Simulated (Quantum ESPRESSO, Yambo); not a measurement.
# Excitons of BiP (buckled honeycomb monolayer) on ever denser meshes, part 2 of 4

Aim: the absorption spectrum of BiP (buckled honeycomb monolayer) with electron-hole interaction, and what each part of the kernel does.

Quantum ESPRESSO 7.5 and Yambo 5.3.0; PBE and many-body steps on it, plane waves. Known limits of the many-body steps: not at the basis limit; bindings not settled in the k mesh.

So far. Step 4 (Screening and self-energy, 6×6×1 mesh, 132 bands …): The gap on the mesh goes from 1.19 eV to 1.98 eV, a correction of +0.78 eV. Step 5 (Excitons): The lowest state lies at 1.251 eV, 0.867 eV under the direct gap.

### 6. Levels from G0W0

This step: Bethe-Salpeter equation on PBE with G0W0 levels with spin-orbit coupling, plane waves, norm-conserving pseudopotentials.

Contents of bse3.in:

```
optics
bss
bse
em1s
dipoles
rim_cut
rim_w
RandQpts= 3000000
RandGvec= 100 RL
CUTGeo= "slab z"
RandGvecW= 9 RL
Chimod= "HARTREE"
BSKmod= "SEX"
BSEmod= "resonant"
BSSmod= "d"
BSENGexx= 30 Ry
BSENGBlk= 5.5 Ry
% BSEQptR
 1 | 1 |
%
% BSEBands
 23 | 32 |
%
% BEnRange
 0 | 6 | eV
%
% BDmRange
 0.1 | 0.1 | eV
%
BEnSteps= 121
% BLongDir
 1 | 0 | 0 |
%
% BndsRnXs
 1 | 76 |
%
NGsBlkXs= 5.5 Ry
% LongDrXs
 1 | 1 | 0 |
%
KfnQPdb= "E < ./gw1/ndb.QP"
WRbsWF
```

Run with:

```console
OMP_NUM_THREADS=1 mpirun -n 4 yambo -F bse3.in -J bse3,bse2_W -C bse3 > bse3.log
```

What it wrote:

```text
 Yambo, version 5.3.0

 [02] CORE Variables Setup
 =========================

  [... cell, symmetries and grids as in the set-up ...]

  [02.05] Energies & Occupations
  ==============================

  [X] === General ===
  [X] Electronic Temperature                        :  0.000000  0.000000 [eV K]
  [X] Bosonic    Temperature                        :  0.000000  0.000000 [eV K]
  [X] Finite Temperature mode                       : no
  [X] El. density                                   :  0.15277E+24 [cm-3]
  [X] Fermi Level                                   : -0.688229 [eV]

  [X] === Gaps and Widths ===
  [X] Conduction Band Min                           :  1.193751 [eV]
  [X] Valence Band Max                              :  0.000000 [eV]
  [X] Filled Bands                                  :  28
  [X] Empty Bands                                   :   29  132
  [X] Direct Gap                                    :  1.205511 [eV]
  [X] Direct Gap localized at k                     :  1
  [X] Indirect Gap                                  :  1.193751 [eV]
  [X] Indirect Gap between kpts                     :  1  3
  [X] Last valence band width                       :  1.579599 [eV]
  [X] 1st conduction band width                     :  0.789636 [eV]

 [03] Transferred momenta grid and indexing
 ==========================================

 IBZ Q-points                                      :   7
 BZ  Q-points                                      :   36

 K/Q-points units:
 rlu = crystal or reduced units; cc = cartesian coordinates; iku = interal k-units

 Q [1]          [rlu]:  0.000000  0.000000  0.000000
 Q [2]          [rlu]:  0.21160E-17  0.16667       0.0000
 Q [3]          [rlu]:  0.42320E-17  0.33333       0.0000
[...]
[K+QP] === Gaps and Widths ===
  [K+QP] Conduction Band Min                        :  1.978224 [eV]
  [K+QP] Valence Band Max                           : -0.475568E-5 [eV]
  [K+QP] Filled Bands                               :  28
  [K+QP] Empty Bands                                :   29  132
  [K+QP] Direct Gap                                 :  2.117958 [eV]
  [K+QP] Direct Gap localized at k                  :  1
  [K+QP] Indirect Gap                               :  1.978229 [eV]
  [K+QP] Indirect Gap between kpts                  :  1  3
  [K+QP] Last valence band width                    :  1.841968 [eV]
  [K+QP] 1st conduction band width                  :  0.864090 [eV]

  [coarse-grid] Minimum Bare Gap        [ev]:  1.193751
  [coarse-grid] Minimum Gap Correction  [ev]:  0.784478

  Eqp @ K [1]
  -152.3665 -152.3665 -108.9540 -108.9540  -84.3359  -84.3359  -84.3027  -84.3027
  -23.99825 -23.99825 -23.94280 -23.94280 -21.04303 -21.04303 -20.97724 -20.97724
  -20.96184 -20.96184 -12.80212 -12.80212  -7.25408  -7.25408  -1.21097  -1.21091
[...]
Eqp @ K [2]
[...]
Eqp @ K [3]
[...]
Eqp @ K [4]
[...]
Eqp @ K [5]
[...]
Eqp @ K [6]
[...]
Eqp @ K [7]
[...]
8.80914   9.03268   9.34452   9.38238   9.71699   9.77578  10.11740  10.19815
   10.22333  10.31591  10.35058  10.36516  10.36528  10.40624  12.13333  12.13497

 [07] Dipoles
 ============

  [07.01] Setup: observables and procedures
  =========================================

  [WARNING] [r,Vnl^pseudo] included in position and velocity dipoles.

  [WARNING] In case H contains other non local terms, these are neglected

 [08] Static Dielectric Matrix
 =============================

    [09.01.05.03] Main kernel loop
    ==============================

    [09.01.05.04] Wave-Function Phases
    ==================================

    [BSE] WF phases found       :  67.61905 [o/o]

   [09.01.06] BSE solver(s) @q1
   ============================

   [09.01.07] Diago Solver @q1
   ===========================

 [12] Game Over & Game summary
```

This step gave:

- transitions in the window: 864
- direct gap of the transition levels: 2.118 eV
- lowest state: 1.258 eV
- first strong exciton (over a fiftieth of the strongest listed): 1.258 eV
- binding of the lowest state below the direct gap: 0.8602 eV

The lowest state lies at 1.258 eV, 0.860 eV under the direct gap.

The Im polarisability of the sheet has structure finer than the step of the table below, so its rows give means over 0.2 eV, whole bins alone (the curve runs from 0 to 6 eV). Peaks (eV: height): BSE 1.25: 22.5, 1.65: 15.4, 2.10: 19.1, 2.75: 28.3; no electron-hole interaction 2.10: 19.7, 3.15: 19.0, 3.85: 31.2.

Sheet polarisability (bohr); field along x; broadening 0.1 eV; transition window only. Limits: finite bands, cutoff and mesh; exciton not shown settled in the k mesh. The Im polarisability of the sheet by photon energy; means over each step:

| photon energy (eV) | BSE | no electron-hole interaction |
| --- | --- | --- |
| 0.2 | 0.444 | 0.168 |
| 0.4 | 0.601 | 0.197 |
| 0.6 | 0.887 | 0.235 |
| 0.8 | 1.53 | 0.286 |
| 1.0 | 3.83 | 0.361 |
| 1.2 | 15.8 | 0.477 |
| 1.4 | 11.9 | 0.680 |
| 1.6 | 12.7 | 1.11 |
| 1.8 | 9.79 | 2.43 |
| 2.0 | 14.8 | 10.1 |
| 2.2 | 14.8 | 13.4 |
| 2.4 | 16.6 | 7.26 |
| 2.6 | 21.6 | 6.79 |
| 2.8 | 24.4 | 7.80 |
| 3.0 | 21.9 | 14.2 |
| 3.2 | 15.0 | 17.2 |
| 3.4 | 7.60 | 15.6 |
| 3.6 | 8.06 | 18.9 |
| 3.8 | 8.67 | 26.2 |
| 4.0 | 5.60 | 22.4 |
| 4.2 | 5.13 | 12.0 |
| 4.4 | 6.45 | 10.2 |
| 4.6 | 6.77 | 10.5 |
| 4.8 | 5.57 | 7.23 |
| 5.0 | 3.38 | 6.02 |
| 5.2 | 2.09 | 7.40 |
| 5.4 | 1.84 | 8.09 |
| 5.6 | 2.08 | 7.45 |
| 5.8 | 1.58 | 5.15 |

### 7. Beyond Tamm-Dancoff

This step: Bethe-Salpeter equation on PBE with a scissors shift with spin-orbit coupling, plane waves, norm-conserving pseudopotentials.

bse4.in, as its differences from bse3.in of step 6:

```diff
@@ -13,3 +13,3 @@
 BSKmod= "SEX"
-BSEmod= "resonant"
+BSEmod= "coupling"
 BSSmod= "d"
@@ -40,3 +40,5 @@
 %
-KfnQPdb= "E < ./gw1/ndb.QP"
+% KfnQP_E
+ 0.912 | 1.0 | 1.0 |
+%
 WRbsWF
```

Run with:

```console
OMP_NUM_THREADS=1 mpirun -n 4 yambo -F bse4.in -J bse4,bse2_W -C bse4 > bse4.log
```

What it wrote:

```text
 Yambo, version 5.3.0

 [02] CORE Variables Setup
 =========================

  [... cell, symmetries and grids as in the set-up ...]

  [02.05] Energies & Occupations
  ==============================

  [X] === General ===
  [X] Electronic Temperature                        :  0.000000  0.000000 [eV K]
  [X] Bosonic    Temperature                        :  0.000000  0.000000 [eV K]
  [X] Finite Temperature mode                       : no
  [X] El. density                                   :  0.15277E+24 [cm-3]
  [X] Fermi Level                                   : -0.688229 [eV]

  [X] === Gaps and Widths ===
  [X] Conduction Band Min                           :  1.193751 [eV]
  [X] Valence Band Max                              :  0.000000 [eV]
  [X] Filled Bands                                  :  28
  [X] Empty Bands                                   :   29  132
  [X] Direct Gap                                    :  1.205511 [eV]
  [X] Direct Gap localized at k                     :  1
  [X] Indirect Gap                                  :  1.193751 [eV]
  [X] Indirect Gap between kpts                     :  1  3
  [X] Last valence band width                       :  1.579599 [eV]
  [X] 1st conduction band width                     :  0.789636 [eV]

 [03] Transferred momenta grid and indexing
 ==========================================

 IBZ Q-points                                      :   7
 BZ  Q-points                                      :   36

 K/Q-points units:
 rlu = crystal or reduced units; cc = cartesian coordinates; iku = interal k-units

 Q [1]          [rlu]:  0.000000  0.000000  0.000000
 Q [2]          [rlu]:  0.21160E-17  0.16667       0.0000
 Q [3]          [rlu]:  0.42320E-17  0.33333       0.0000
[...]
[K+QP] Valence Band Max                           :  0.000000 [eV]
  [K+QP] Filled Bands                               :  28
  [K+QP] Empty Bands                                :   29  132
  [K+QP] Direct Gap                                 :  2.117511 [eV]
  [K+QP] Direct Gap localized at k                  :  1
  [K+QP] Indirect Gap                               :  2.105751 [eV]
  [K+QP] Indirect Gap between kpts                  :  1  3
  [K+QP] Last valence band width                    :  1.579599 [eV]
  [K+QP] 1st conduction band width                  :  0.789636 [eV]

  [coarse-grid] Minimum Bare Gap        [ev]:  1.193751
  [coarse-grid] Minimum Gap Correction  [ev]:  0.912000

  Eqp @ K [1]
  -152.1905 -152.1905 -108.7780 -108.7780  -84.1599  -84.1599  -84.1267  -84.1267
  -23.82223 -23.82223 -23.76678 -23.76678 -20.86701 -20.86701 -20.80122 -20.80122
  -20.78582 -20.78582 -12.62610 -12.62610  -7.07806  -7.07806  -1.03496  -1.03496
[...]
Eqp @ K [2]
[...]
Eqp @ K [3]
[...]
Eqp @ K [4]
[...]
Eqp @ K [5]
[...]
Eqp @ K [6]
[...]
Eqp @ K [7]
[...]
8.92195   9.14549   9.45733   9.49519   9.82980   9.88859  10.23021  10.31096
   10.33614  10.42872  10.46340  10.47797  10.47809  10.51905  12.24614  12.24778

 [07] Dipoles
 ============

  [07.01] Setup: observables and procedures
  =========================================

  [WARNING] [r,Vnl^pseudo] included in position and velocity dipoles.

  [WARNING] In case H contains other non local terms, these are neglected

 [08] Static Dielectric Matrix
 =============================

    [09.01.05.03] Main kernel loop
    ==============================

    [09.01.05.04] Wave-Function Phases
    ==================================

    [BSE] WF phases found       :  67.61905 [o/o]

   [09.01.06] BSE solver(s) @q1
   ============================

   [09.01.07] Diago Solver @q1
   ===========================

   [WARNING] Parallel non-herm diag not yet implemented. Switching to LK

 [12] Game Over & Game summary
```

Numbers from this step:

```
transitions in the window                                      : 864
direct gap of the transition levels                            : 2.118 eV
lowest state                                                   : 1.253 eV
first strong exciton (over a fiftieth of the strongest listed) : 1.253 eV
binding of the lowest state below the direct gap               : 0.8642 eV
```

The lowest state lies at 1.253 eV, 0.864 eV under the direct gap.

The Im polarisability of the sheet has structure finer than the step of the table below, so its rows give means over 0.25 eV, whole bins alone (the curve runs from 0 to 6 eV). Peaks (eV: height): BSE 1.250: 22.7, 2.000: 18.6, 2.650: 25.5, 3.000: 22.8; no electron-hole interaction 2.100: 20.5, 2.950: 23.3, 3.850: 32.4.

Sheet polarisability (bohr); field along x; broadening 0.1 eV; transition window only. Limits: finite bands, cutoff and mesh; exciton not shown settled in the k mesh. The Im polarisability of the sheet by photon energy; means over each step:

| photon energy (eV) | BSE | no electron-hole interaction |
| --- | --- | --- |
| 0.25 | 0.223 | 0.0549 |
| 0.50 | 0.544 | 0.116 |
| 0.75 | 1.24 | 0.194 |
| 1.00 | 4.22 | 0.304 |
| 1.25 | 17.6 | 0.486 |
| 1.50 | 14.1 | 0.865 |
| 1.75 | 9.92 | 2.08 |
| 2.00 | 16.0 | 10.8 |
| 2.25 | 14.6 | 13.8 |
| 2.50 | 16.7 | 6.08 |
| 2.75 | 20.4 | 10.9 |
| 3.00 | 19.5 | 19.3 |
| 3.25 | 7.94 | 12.7 |
| 3.50 | 6.95 | 17.7 |
| 3.75 | 6.36 | 24.4 |
| 4.00 | 4.45 | 20.8 |
| 4.25 | 5.20 | 9.57 |
| 4.50 | 5.20 | 9.99 |
| 4.75 | 3.28 | 6.96 |
| 5.00 | 1.90 | 7.15 |
| 5.25 | 1.42 | 7.49 |
| 5.50 | 1.72 | 6.97 |
| 5.75 | 0.840 | 3.73 |

### 8. Finite momentum (q 2)

bse5.in, as its differences from bse4.in of step 7:

```diff
@@ -13,3 +13,3 @@
 BSKmod= "SEX"
-BSEmod= "coupling"
+BSEmod= "resonant"
 BSSmod= "d"
@@ -18,3 +18,3 @@
 % BSEQptR
- 1 | 1 |
+ 2 | 2 |
 %
@@ -24,3 +24,3 @@
 % BEnRange
- 0 | 6 | eV
+ 0 | 5 | eV
 %
@@ -29,3 +29,3 @@
 %
-BEnSteps= 121
+BEnSteps= 101
 % BLongDir
```

Run with:

```console
OMP_NUM_THREADS=1 mpirun -n 4 yambo -F bse5.in -J bse5,bse2_W -C bse5 > bse5.log
```

What it wrote:

```text
 Yambo, version 5.3.0

 [02] CORE Variables Setup
 =========================

  [... cell, symmetries and grids as in the set-up ...]

  [02.05] Energies & Occupations
  ==============================

  [X] === General ===
  [X] Electronic Temperature                        :  0.000000  0.000000 [eV K]
  [X] Bosonic    Temperature                        :  0.000000  0.000000 [eV K]
  [X] Finite Temperature mode                       : no
  [X] El. density                                   :  0.15277E+24 [cm-3]
[...]
10.33614  10.42872  10.46340  10.47797  10.47809  10.51905  12.24614  12.24778

 [07] Dipoles
 ============

  [07.01] Setup: observables and procedures
  =========================================

  [WARNING] [r,Vnl^pseudo] included in position and velocity dipoles.

  [WARNING] In case H contains other non local terms, these are neglected

 [08] Static Dielectric Matrix
 =============================

    [09.01.05.03] Main kernel loop
    ==============================

   [09.01.06] BSE solver(s) @q2
   ============================

   [09.01.07] Diago Solver @q2
   ===========================

 [12] Game Over & Game summary
```

This step gave:

* transitions in the window: 864
* lowest state: 1.506 eV
* first strong exciton (over a fiftieth of the strongest listed): 1.506 eV

The lowest state lies at 1.506 eV.

### 9. Finite momentum (q 3)

bse6.in, as its differences from bse5.in of step 8:

```diff
@@ -18,3 +18,3 @@
 % BSEQptR
- 2 | 2 |
+ 3 | 3 |
 %
```

Run with:

```console
OMP_NUM_THREADS=1 mpirun -n 4 yambo -F bse6.in -J bse6,bse2_W -C bse6 > bse6.log
```

What it wrote:

```text
 Yambo, version 5.3.0

 [02] CORE Variables Setup
 =========================

  [... cell, symmetries and grids as in the set-up ...]

  [02.05] Energies & Occupations
  ==============================

  [X] === General ===
  [X] Electronic Temperature                        :  0.000000  0.000000 [eV K]
  [X] Bosonic    Temperature                        :  0.000000  0.000000 [eV K]
  [X] Finite Temperature mode                       : no
  [X] El. density                                   :  0.15277E+24 [cm-3]
[...]
10.33614  10.42872  10.46340  10.47797  10.47809  10.51905  12.24614  12.24778

 [07] Dipoles
 ============

  [07.01] Setup: observables and procedures
  =========================================

  [WARNING] [r,Vnl^pseudo] included in position and velocity dipoles.

  [WARNING] In case H contains other non local terms, these are neglected

 [08] Static Dielectric Matrix
 =============================

    [09.01.05.03] Main kernel loop
    ==============================

   [09.01.06] BSE solver(s) @q3
   ============================

   [09.01.07] Diago Solver @q3
   ===========================

 [12] Game Over & Game summary
```

Numbers from this step:

| Quantity | Value |
| --- | --- |
| transitions in the window | 864 |
| lowest state | 1.241 eV |
| first strong exciton (over a fiftieth of the strongest listed) | 1.253 eV |

The lowest state lies at 1.241 eV.

### 10. RPA with local fields (no direct term)

Contents of bse7.in:

```
optics
bss
bse
em1s
dipoles
rim_cut
rim_w
RandQpts= 3000000
RandGvec= 100 RL
CUTGeo= "slab z"
RandGvecW= 9 RL
Chimod= "HARTREE"
BSKmod= "HARTREE"
BSEmod= "resonant"
BSSmod= "h"
BSENGexx= 30 Ry
BSENGBlk= 5.5 Ry
% BSEQptR
 1 | 1 |
%
% BSEBands
 23 | 38 |
%
% BEnRange
 0 | 7 | eV
%
% BDmRange
 0.1 | 0.1 | eV
%
BEnSteps= 141
% BLongDir
 1 | 0 | 0 |
%
% BndsRnXs
 1 | 76 |
%
NGsBlkXs= 5.5 Ry
% LongDrXs
 1 | 1 | 0 |
%
% KfnQP_E
 0.912 | 1.0 | 1.0 |
%
BSHayTrs= -0.02
```

Run with:

```console
OMP_NUM_THREADS=1 mpirun -n 4 yambo -F bse7.in -J bse7,bse2_W -C bse7 > bse7.log
```

What it wrote:

```text
 Yambo, version 5.3.0

 [02] CORE Variables Setup
 =========================

  [... cell, symmetries and grids as in the set-up ...]

  [02.05] Energies & Occupations
  ==============================

  [X] === General ===
  [X] Electronic Temperature                        :  0.000000  0.000000 [eV K]
  [X] Bosonic    Temperature                        :  0.000000  0.000000 [eV K]
  [X] Finite Temperature mode                       : no
  [X] El. density                                   :  0.15277E+24 [cm-3]
[...]
Found compatible q grid: 2D
    q_min[ 1 ]:  0.16667      0.23722E-11   0.0000     [rlu]
     0.166667  0.083333  0.000000 [iku]
    q_min[ 2 ]:  0.21160E-17  0.16667       0.0000     [rlu]
     0.21160E-17  0.16667       0.0000     [iku]
    G-vectors :   9

    [09.01.05.02] Main kernel loop
    ==============================

   [09.01.06] BSE solver(s) @q1
   ============================

   [09.01.07] Haydock Solver in the optics basis @q1 using the hermitian scheme
   ============================================================================

   Accuracy (requested)      : -0.020000 [o/o]
   Iterations                :  101

 [12] Game Over & Game summary
```

Numbers from this step:

```
transitions in the window           : 2160
direct gap of the transition levels : 2.118 eV
```

(Continued in part 3 of 4.)

[Paths, hosts, dates, memory and timing lines, banners, echoed tables and standing remarks are left out of the program output.]

[Logs are printed without paths, hosts, clocks, repeated set-up lines and the standing remarks that a program may print on its own settings, such as how far it seeks lower states.]

[Runs of the session that timed out or met a known fault of the program may be left out.]

[Hosts, paths, dates, database ids (printed as entryN), source tags and the programs' standing remarks are cut or masked in the printed files.]
